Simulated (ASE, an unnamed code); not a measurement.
# Structural relaxation of Ge(110) slab, H on the bottom face, stepped (75 atoms)

Wanted: the relaxed structure of Ge(110) slab, H on the bottom face, stepped (75 atoms) and its electronic structure.

Calculated with the unnamed code; Kohn-Sham DFT, PBE, PAW (set soft_2), plane waves.

Report form: the programs' logs are mostly left out.

**1. The structure**

The cell holds 75 atoms: 45 Ge and 30 H. Cell: a = 20.004 Å, b = 16.974 Å, c = 13.250 Å, α = 90.0°, β = 90.0°, γ = 90.0°. It derives from Ge (diamond-structure). Diamond-structure Ge (a = 5.658 Å), (110) slab of 2 atomic planes, 5 x 3 surface cells, H on the broken bonds of the bottom face, 10 Å of vacuum; the top repeat layer removed from part of the cell (two steps); displaced by a Gaussian of 0.02 Å. Regions: slab, 45 atoms (45 Ge); hydrogen, 30 atoms (30 H). Vacuum lies along c.

What the set-up can't give: The main run has no spin polarisation, so any moments at edges, vacancies or dangling bonds can't form in it. The Brillouin zone is sampled at Γ only, in a cell whose shortest periodic width is 17 Å.

**2. Single point at the start**

The forces at the start show how far the geometry lies from a minimum of this functional.

input.yaml reads:

```yaml
crystal:
  lattice:
    - [20.00405, 0.0, 0.0]
    - [0.0, 16.974, 0.0]
    - [0.0, 0.0, 13.24964]
  atoms:
    - { symbol: Ge, position: [0.8989, 0.16697, 0.46977] }
    - { symbol: Ge, position: [0.99955, 0.08401, 0.4728] }
    - { symbol: Ge, position: [0.00016, 0.00081, 0.6254] }
    - { symbol: Ge, position: [0.10122, 0.16791, 0.47371] }
    - { symbol: Ge, position: [0.20073, 0.08437, 0.47342] }
    - { symbol: Ge, position: [0.20034, 0.00202, 0.62361] }
    - { symbol: Ge, position: [0.1003, 0.2507, 0.62118] }
    - { symbol: Ge, position: [0.89997, 0.50151, 0.47147] }
[... 63 atom lines left out ...]
    - { symbol: H, position: [0.50092, 0.88683, 0.37581] }
    - { symbol: H, position: [0.59898, 0.69941, 0.37751] }
    - { symbol: H, position: [0.70002, 0.88689, 0.37672] }
    - { symbol: H, position: [0.79885, 0.69953, 0.37418] }
kpoints:
  mp_grid: { grid: [1, 1, 1] }
hamiltonian:
  xc: pbe
scf:
  occupations: { method: fermi_dirac, width: 0.025 }
output:
  forces: true
  populations: true
  dos:
    method: { smearing: { sigma: 0.1 } }
    de: 0.1
    projected:
      site_lists:
        Ge: [Ge]
        H: [H]
        slab: [0, 1, 2, 3, 4, 5, 6, 7, 8, 9, 10, 11, 12, 13, 14, 15, 16, 17, 18, 19, 20, 21, 22, 23, 24, 25, 26, 27, 28, 29, 30, 31, 32, 33, 34, 35, 36, 37, 38, 39, 40, 41, 42, 43, 44]
        hydrogen: [45, 46, 47, 48, 49, 50, 51, 52, 53, 54, 55, 56, 57, 58, 59, 60, 61, 62, 63, 64, 65, 66, 67, 68, 69, 70, 71, 72, 73, 74]
  eigenvalues: true
```

Command:

```sh
$ dft run input.yaml --threads 8 --pin off --max-ram 15872MiB --backend cpu --events-out ev --progress --plain --runs-dir out
```

Wall time 45 s (8 threads of Arm Neoverse V1, shared host); peak memory 5 GiB.

The run gave:

```
free energy                             : -193702.2261 eV
free energy per atom                    : -2582.6963 eV/atom
SCF cycles                              : 13
r.m.s. force component                  : 0.4801 eV/Å
longest force                           : 1.814 eV/Å
Fermi energy                            : -1.874 eV
levels partly filled by over 2 per cent : 8
spilling of the projection              : 0.003718
```

The r.m.s. force component of 0.48 eV/Å sets the starting point.

Neighbours are counted within 2.88 Å (Ge-Ge), 1.94 Å (Ge-H).

Length of the force by element and coordination:

```csv
element,coordination,atoms,mean length of the force (eV/Å),spread,least,most
Ge,all,45,0.746,0.388,0.154,1.79
Ge,2,6,0.996,0.106,0.876,1.14
Ge,3,24,0.862,0.404,0.210,1.79
Ge,4,15,0.461,0.239,0.154,1.14
H,all,30,0.695,0.430,0.037,1.81
```

**3. Relaxation**

The atoms are relaxed in the fixed cell, aiming at the force tolerance of the input.

input.yaml, the sections that differ from step 2:

```yaml
output:
  forces: true
relax:
  f_tol: 0.05
  max_steps: 107
  constraints:
    - { sites: [0, 1, 3, 4, 7, 8, 10, 11, 14, 15, 18, 19, 21, 22, 23, 24, 27, 28, 31, 32, 33, 34, 35, 36, 39, 40, 41, 42, 43, 44, 45, 46, 47, 48, 49, 50, 51, 52, 53, 54, 55, 56, 57, 58, 59, 60, 61, 62, 63, 64, 65, 66, 67, 68, 69, 70, 71, 72, 73, 74], fix: xyz }
# crystal, kpoints, hamiltonian, scf: as in step 2
```

The job ended after 4 min (8 threads; peak memory 4.9 GiB; 30 min of CPU time).

Relaxation path:

```csv
step,energy less that of the first step (eV),largest force component, free atoms (eV/Å)
1,0.0000,0.9869
2,-1.5118,0.8698
3,-3.6385,1.1823
4,-5.4805,0.8349
5,-6.5520,0.3089
6,-7.0404,0.2716
7,-7.4499,0.2821
8,-7.7897,0.2231
9,-7.9606,0.1744
10,-8.0166,0.1238
11,-8.0365,0.0316
12,-8.0365,0.0316
```

The atoms that moved most (Å):

```csv
atom,dx,dy,dz,length
Ge3,-0.815,-0.715,-0.593,1.236
Ge26,0.843,-0.717,-0.549,1.235
Ge13,0.827,-0.688,-0.515,1.193
Ge38,0.773,-0.712,-0.525,1.175
Ge21,-0.808,-0.666,-0.514,1.166
Ge10,-0.772,-0.642,-0.500,1.122
Ge39,0.316,0.544,-0.444,0.770
Ge18,-0.365,0.513,-0.433,0.765
```

The relaxation changed the energy by -107 meV/atom, and atoms moved by 0.41 Å r.m.s., 1.2 Å at most.

**4. Distances and neighbours after relaxation**

Bonds before and after, by the cutoffs listed below:

```csv
pair,bonds before,bonds after,mean before (Å),mean after (Å),spread before (Å),spread after (Å)
Ge-Ge,57,63,2.452,2.555,0.030,0.138
Ge-H,30,30,1.529,1.529,0.025,0.025
```

Normalised to the volume that the atoms fill. g(r), total and by pair (bins of 0.1 Å):

```csv
r (Å),total,Ge-Ge,Ge-H,H-H
1.35,0.00,0.00,0.00,0.00
1.45,0.99,0.00,2.06,0.00
1.55,5.91,0.00,12.30,0.00
1.65,0.00,0.00,0.00,0.00
1.75,0.00,0.00,0.00,0.00
1.85,0.00,0.00,0.00,0.00
1.95,0.00,0.00,0.00,0.00
2.05,0.00,0.00,0.00,0.00
2.15,0.00,0.00,0.00,0.00
2.25,0.00,0.00,0.00,0.00
2.35,0.10,0.27,0.00,0.00
2.45,2.42,6.72,0.00,0.00
2.55,1.42,3.96,0.00,0.00
2.65,0.60,1.67,0.00,0.00
2.75,0.29,0.81,0.00,0.00
2.85,0.26,0.73,0.00,0.00
2.95,0.19,0.35,0.13,0.00
3.05,0.47,0.00,0.97,0.00
3.15,1.29,0.00,0.57,6.36
3.25,2.79,0.84,3.98,3.56
3.35,1.26,0.00,2.63,0.00
3.45,0.00,0.00,0.00,0.00
3.55,0.47,0.35,0.71,0.00
3.65,0.20,0.34,0.09,0.25
3.75,1.11,0.10,0.00,6.69
3.85,0.36,0.61,0.23,0.23
3.95,1.64,2.75,0.22,3.40
4.05,2.40,3.02,1.76,2.91
4.15,1.36,0.26,2.63,0.00
4.25,1.33,0.00,2.77,0.00
4.35,0.86,0.95,1.08,0.00
4.45,0.22,0.38,0.17,0.00
4.55,0.08,0.22,0.00,0.00
4.65,0.60,1.24,0.31,0.00
4.75,0.72,1.67,0.25,0.00
4.85,0.07,0.00,0.14,0.00
4.95,0.88,0.73,1.28,0.00
5.05,0.21,0.59,0.00,0.00
5.15,0.12,0.28,0.04,0.00
5.25,0.21,0.00,0.45,0.00
5.35,0.51,0.00,1.06,0.00
5.45,0.24,0.50,0.11,0.00
5.55,0.12,0.10,0.18,0.00
5.65,1.30,1.97,0.21,3.05
```

Bonds by pair of elements; cutoffs follow the first minimum of g(r), held within bounds set by covalent radii, and pairs that aren't listed don't count as bonded:

```csv
pair A-B,cutoff (Å),bonds,mean length (Å),spread (Å),shortest (Å),B about A,A about B
Ge-Ge,3.08,63,2.56,0.138,2.39,2.8,2.8
Ge-H,1.94,30,1.53,0.025,1.47,0.667,1
```

How many atoms have how many bonded neighbours:

```csv
element,mean,1,3,4
Ge,3.47,0,24,21
H,1,30,0,0
```

Bond angles (no mean is given where the spread exceeds 20°):

```csv
angle,count,mean (°),spread (°)
Ge-Ge-Ge,117,111,16.3
Ge-Ge-H,81,106,8.3
```

Bond length by coordination (bonds to H left out):

```csv
element,coordination,atoms,mean bond length (Å)
Ge,3,24,2.59
Ge,4,21,2.52
```

For some of the pairs, g(r) has its first main peak near 2.48 Å (Ge-Ge) and 1.53 Å (Ge-H). With the cutoffs above, 53 % of Ge atoms have 3 and all H atoms have 1 bonded neighbour. The Ge-Ge-Ge angle averages 111° with a spread of 16°.

**5. Single point at the relaxed geometry**

The electronic structure is read at the final geometry, in a run of its own.

input.yaml reads:

```yaml
crystal:
  lattice:
    - [20.00405, 0.0, 0.0]
    - [0.0, 16.974, 0.0]
    - [0.0, 0.0, 13.24964]
  atoms:
    - { symbol: Ge, position: [0.8989, 0.16697, 0.46977] }
    - { symbol: Ge, position: [0.99955, 0.08401, 0.4728] }
    - { symbol: Ge, position: [0.95943, 0.95867, 0.58067] }
    - { symbol: Ge, position: [0.10122, 0.16791, 0.47371] }
    [... 65 atom lines left out ...]
    - { symbol: H, position: [0.70063, 0.55113, 0.37741] }
    - { symbol: H, position: [0.79924, 0.36719, 0.37503] }
    - { symbol: H, position: [0.50092, 0.88683, 0.37581] }
    - { symbol: H, position: [0.59898, 0.69941, 0.37751] }
    - { symbol: H, position: [0.70002, 0.88689, 0.37672] }
    - { symbol: H, position: [0.79885, 0.69953, 0.37418] }
kpoints:
  mp_grid: { grid: [1, 1, 1] }
hamiltonian:
  xc: pbe
scf:
  occupations: { method: fermi_dirac, width: 0.025 }
output:
  forces: true
  populations: true
  dos:
    method: { smearing: { sigma: 0.1 } }
    de: 0.1
    projected:
      site_lists:
        Ge: [Ge]
        H: [H]
        slab: [0, 1, 2, 3, 4, 5, 6, 7, 8, 9, 10, 11, 12, 13, 14, 15, 16, 17, 18, 19, 20, 21, 22, 23, 24, 25, 26, 27, 28, 29, 30, 31, 32, 33, 34, 35, 36, 37, 38, 39, 40, 41, 42, 43, 44]
        hydrogen: [45, 46, 47, 48, 49, 50, 51, 52, 53, 54, 55, 56, 57, 58, 59, 60, 61, 62, 63, 64, 65, 66, 67, 68, 69, 70, 71, 72, 73, 74]
  eigenvalues: true
  write_density: true
  write_potential: true
  volumetric_format: npy
```

Elapsed: 41 s, on 8 threads; peak memory 5 GiB.

The program notes that the exchange-correlation potential is rough where the density is thin.

The run gave:

```yaml
free_energy: -193710.2626 eV
free_energy_per_atom: -2582.8035 eV/atom
scf_cycles: 10
r_m_s_force_component: 0.5058 eV/Å
longest_force: 1.896 eV/Å
fermi_energy: -1.807 eV
levels_partly_filled_by_over_2_per_cent: 5
spilling_of_the_projection: 0.00345
```

Neighbours are counted within 3.08 Å (Ge-Ge), 1.94 Å (Ge-H), the cutoffs taken from the relaxation.

Length of the force by element and coordination:

```csv
element,coordination,atoms,mean length of the force (eV/Å),spread,least,most
Ge,all,45,0.692,0.588,0.0144,1.90
Ge,3,24,0.435,0.583,0.0144,1.78
Ge,4,21,0.986,0.435,0.304,1.90
H,all,30,0.729,0.389,0.113,1.82
```

Löwdin charges by element and coordination (they lack the spilled electrons, 0.030 e an atom on average):

```csv
element,coordination,atoms,mean charge (e),spread,least,most
Ge,all,45,0.0669,0.0275,-0.0231,0.100
Ge,3,24,0.0636,0.0343,-0.0231,0.100
Ge,4,21,0.0708,0.0158,0.0448,0.0965
H,all,30,-0.0245,0.0067,-0.0363,-0.0128
```

By region:

```csv
region,atoms,mean length of the force (eV/Å)
slab,45,0.692
hydrogen,30,0.728
```

States in the cell by windows of 1 eV, zero at the Fermi level; the larger projections on atomic orbitals stand beside the total:

```csv
from (eV),to (eV),total,slab,Ge p,Ge s,H s,hydrogen
-18,-12,0.0,0.0,0.0,0.0,0.0,0.0
-12,-11,0.1,0.1,0.0,0.1,0.0,0.0
-11,-10,17.2,15.2,2.1,13.2,1.8,1.8
-10,-9,16.9,15.2,3.3,11.8,1.6,1.6
-9,-8,14.3,12.7,3.0,9.7,1.6,1.6
-8,-7,12.7,10.4,2.9,7.6,2.1,2.1
-7,-6,18.8,14.7,4.7,10.0,3.8,3.8
-6,-5,8.1,7.4,2.2,5.2,0.7,0.7
-5,-4,1.9,1.6,0.4,1.2,0.3,0.3
-4,-3,41.7,28.4,27.0,1.4,12.5,12.5
-3,-2,12.6,11.5,10.7,0.8,1.0,1.0
-2,-1,29.2,26.4,25.1,1.2,2.6,2.6
-1,0,37.1,34.1,31.1,3.0,2.6,2.6
0,1,12.7,11.4,9.7,1.6,1.2,1.2
1,2,25.2,23.4,20.4,3.0,1.1,1.1
2,3,15.9,14.3,10.9,3.4,0.8,0.8
3,4,33.5,25.5,20.6,4.9,2.9,2.9
```

Between -25 and -18 eV lie 450 more states.

The levels nearest the highest filled one (over half full), pooled over k-points and spins:

```csv
level less the highest filled one (eV),occupation
-0.196,2
-0.153,2
-0.143,2.00
-0.127,2.00
-0.0185,1.90
0,1.79
0.123,0.121
0.126,0.106
0.146,0.05
0.170,0.02
0.186,0.01
0.207,0.004
```

Planar average of the electrostatic potential energy along the normal, with the Fermi level as zero, after a running mean with a triangular window 4 Å wide at its base:

```csv
height (Å),potential energy (eV)
0.0,4.86
0.4,4.87
0.7,4.87
1.2,4.88
1.5,4.89
1.9,4.89
2.2,4.89
2.6,4.86
2.9,4.80
3.4,4.57
3.7,4.29
4.1,3.56
4.6,2.35
4.9,1.35
5.3,-0.21
5.6,-1.19
6.0,-2.33
6.3,-2.70
6.8,-2.59
7.1,-2.16
7.5,-1.20
7.8,-0.42
8.2,0.83
8.5,1.62
9.0,2.64
9.4,3.46
9.7,3.90
10.2,4.37
10.5,4.57
10.9,4.72
11.2,4.78
11.6,4.81
11.9,4.83
12.4,4.84
12.7,4.85
13.1,4.85
```

Electrostatic potential energy in the cb plane at fractional x = 0.199, with atoms of Ge and H within 0.2 Å of it. With pseudopotentials it is smooth inside the atoms' cores, unlike the true potential.

Values in eV, 13 rows by 16 columns, each cell a mean:
```
  3   3   3   3   3   3   2   2   2  -5 -13  -3   2   3   3   3
  3   3   3   3   3   3   2   2   2   2   2   3   3   3   3   3
  3   3   3   3   3   2  -4 -17 -10   1   2   3   3   3   3   3
  3   3   3   3   3  -3 -17 -27 -17 -11 -21  -7   2   3   3   3
  3   3   3   3   3   1  -1   1   1 -13 -25  -9   2   3   3   3
  3   3   3   3   3   3   3   2   2   2   1   2   3   3   3   3
  3   3   3   3   3   3   0  -6  -2   2   3   3   3   3   3   3
  3   3   3   3   3   1 -13 -33 -22  -4 -10  -1   3   3   3   3
  3   3   3   3   3  -3 -10  -5  -3 -18 -33 -14   2   3   3   3
  3   3   3   3   3   3   3   3   2   0  -2   1   3   3   3   3
  3   3   3   3   3   3   2   1   1   2   3   3   3   3   3   3
  3   3   3   3   3   2  -9 -28 -18  -1  -1   2   3   3   3   3
  3   3   3   3   3  -4 -15 -16 -10 -17 -31 -13   2   3   3   3
```
Columns run along c (13.2 Å; values clipped at the 3rd and 97th percentile), rows up along b (17.0 Å). Atoms in or near the plane, at fractional coordinates: Ge at (0.47, 0.08), Ge at (0.65, 0.02), Ge at (0.47, 0.42), Ge at (0.65, 0.35), Ge at (0.47, 0.75), Ge at (0.64, 0.68), H at (0.38, 0.03), H at (0.38, 0.36), H at (0.38, 0.70).

Valence density in the cb plane at fractional x = 0.199, with atoms of Ge and H within 0.2 Å of it. It is the smooth field of the valence electrons, not physical close to the nuclei.

Values in e/Å³, 13 rows by 16 columns, each cell a mean:
```
 0  0  0  0  0  0  0  0  0  0  1  0  0  0  0  0
 0  0  0  0  0  0  0  0  0  0  0  0  0  0  0  0
 0  0  0  0  0  0  0  3  1  0  0  0  0  0  0  0
 0  0  0  0  0  0  1 10  2  1  5  0  0  0  0  0
 0  0  0  0  0  0  0  0  0  1  9  0  0  0  0  0
 0  0  0  0  0  0  0  0  0  0  0  0  0  0  0  0
 0  0  0  0  0  0  0  0  0  0  0  0  0  0  0  0
 0  0  0  0  0  0  1 13  2  0  1  0  0  0  0  0
 0  0  0  0  0  0  1  0  0  1 13  1  0  0  0  0
 0  0  0  0  0  0  0  0  0  0  0  0  0  0  0  0
 0  0  0  0  0  0  0  0  0  0  0  0  0  0  0  0
 0  0  0  0  0  0  0 11  2  0  0  0  0  0  0  0
 0  0  0  0  0  0  1  2  1  1 13  1  0  0  0  0
```
Columns run along c (13.2 Å), rows up along b (17.0 Å). Atoms in or near the plane, at fractional coordinates: Ge at (0.47, 0.08), Ge at (0.65, 0.02), Ge at (0.47, 0.42), Ge at (0.65, 0.35), Ge at (0.47, 0.75), Ge at (0.64, 0.68), H at (0.38, 0.03), H at (0.38, 0.36), H at (0.38, 0.70).

Mean Löwdin charges: Ge +0.07, H -0.02 e (they miss 0.34 % of the electrons, so they add up to more than the cell's charge). Charges this small depend on the projection, at times even in sign. Within 0.4 eV of the Fermi level the largest share is Ge p (80 % of the projected weight). The potential slopes across the vacuum by 0.019 eV/Å: the slab bears a dipole, and with periodic images along the normal there is no flat vacuum level to read.

The surroundings of Ge30, whose charge lies farthest from its element's mean, nearest first, numbered as they follow in the input and with coordinates relative to it.

```csv
atom,x,y,z,distance (Å),bonds,Löwdin charge (e),Fx,Fy,Fz (eV/Å)
Ge30,0.00,0.00,0.00,0.00,3,-0.02,0.00,0.03,0.02
Ge29,0.02,1.18,-2.28,2.56,4,0.09,-0.04,-0.14,0.63
Ge27,2.27,-1.16,-0.76,2.66,3,0.09,0.00,0.02,0.01
Ge18,-2.32,-1.12,-0.74,2.68,3,0.08,0.01,0.01,0.01
H63,0.03,0.29,-3.53,3.54,1,-0.03,0.00,-0.12,-0.24
Ge28,-2.01,2.55,-2.28,3.96,4,0.07,0.46,0.41,0.43
Ge36,2.00,2.60,-2.29,4.00,4,0.07,0.19,0.13,0.23
Ge15,-2.00,-3.07,-2.30,4.33,4,0.07,0.33,-0.27,1.03
Ge24,2.02,-3.11,-2.32,4.37,4,0.07,-0.14,0.22,0.47
H60,2.00,-2.18,-3.54,4.61,1,-0.02,0.13,0.01,-0.57
H54,-1.97,-2.24,-3.53,4.62,1,-0.02,-0.10,0.47,-1.20
Ge20,-3.95,1.16,-2.29,4.71,4,0.05,-0.68,-1.45,-0.07
Ge37,4.02,1.16,-2.26,4.76,4,0.04,-0.13,-0.84,0.17
```

The column of bonds counts only the pairs Ge-Ge within 3.08 Å, Ge-H within 1.94 Å; other neighbours, such as metal atoms beside each other in a compound, aren't counted, and periodic images can show an atom twice.

**6. Outcome**

| Property | Result |
| --- | --- |
| energy change in the relaxation | -107.2 meV/atom |
| r.m.s. displacement | 0.405 Å |
| largest displacement | 1.236 Å |
| free energy per atom | -2582.8035 eV/atom |
| r.m.s. force component | 0.5058 eV/Å |
| wall time of the 3 DFT runs | 5.4 min |

In words: Relaxation lowers the energy by 107 meV/atom and moves atoms by 0.41 Å r.m.s.; the r.m.s. force component goes from 0.48 to 0.51 eV/Å, held atoms included. By the final cutoffs 0 of 87 bonded pairs parted and 6 joined. First to last step the energy falls by 8.037 eV; the largest move, 1.24 Å, is that of Ge3, with 1 other atom within 2 % of it. The Ge-Ge bonds change most in mean length: from 2.452 Å (spread 0.030) to 2.555 Å (spread 0.138), and their number from 57 to 63. With the cutoffs above, 53 % of Ge atoms have 3 and all H atoms have 1 bonded neighbour. Counting bands leaves a spacing of only 0.12 eV (at Γ alone), which the smearing bridges: 5 levels are partly filled by over 2 %, so a gap, if any, is small at this level.

What to keep in mind: The slab bears a dipole and has periodic images along its normal, so a spurious field crosses the vacuum. 60 atoms were held in place, and force statistics include the forces on them.

[Logs are printed without paths, hosts, clocks, repeated set-up lines and the standing remarks that a program may print on its own settings, such as how far it seeks lower states.]

[Hosts, paths, dates, database ids (printed as entryN), source tags and the programs' standing remarks are cut or masked in the printed files.]
